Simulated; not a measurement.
Computed results, one entry a study.

```
NbAlGa in the AlB2 type: Migdal–Eliashberg transition temperature
1.0
     4.47571    0.00000    0.00000
    -2.23786    3.87608    0.00000
     0.00000    0.00000    2.81649
Nb Al Ga
1 1 1
Direct
  0.00000 0.00000 0.00000
  0.33333 0.66667 0.50000
  0.66667 0.33333 0.50000
# method: DFT PBE, scalar-relativistic, plane waves, PAW; PAW set soft_1
# program: unnamed code
# settings of one run: cutoff 420 eV, 6×6×8 k-mesh, Methfessel-Paxton occupations, smearing width 0.2 eV, 12×12×20 scattering mesh, 3×3×2 q-mesh, PAW set soft 1
# cost: 10 runs, 18 min in all on 4 threads of AMD EPYC 9B14 (Zen 4), shared host (the runs of this entry)
# notes: The structure was built from a prototype and need not be the compound’s stable phase. The resistivity is not converged: the component that moves most changes by 29 % between the two finest meshes at 300 K. The structure is a hand-built model. By the run’s own test λ is not converged in the fine mesh: it moves by 7 % between the two finest. The run’s transport test calls it not converged in the mesh; ρ(300 K) moves by 29 % in the component that moves most. These meshes are coarse. The compound is a prototype filled by a generator; whether it can be made, and whether it orders so, was not tested. [rest of the remark cut]
# meshes: q 3×3×2, k 6×6×8, scattering 12×12×20
# coupling constant λ: 0.938
# log mean phonon energy ħω_log: 11.4 meV
# Allen–Dynes Tc at μ* = 0.1: 8.88 K
# Allen–Dynes Tc at μ* = 0.13: 7.45 K
# anisotropic Eliashberg Tc at μ* = 0.1: 8.96 K
# anisotropic Eliashberg Tc at μ* = 0.13: 7.51 K
```

[Logs are printed without paths, hosts, clocks, repeated set-up lines and the standing remarks that a program may print on its own settings, such as how far it seeks lower states.]

[Hosts, paths, dates, database ids (printed as entryN), source tags and the programs' standing remarks are cut or masked in the printed files.]
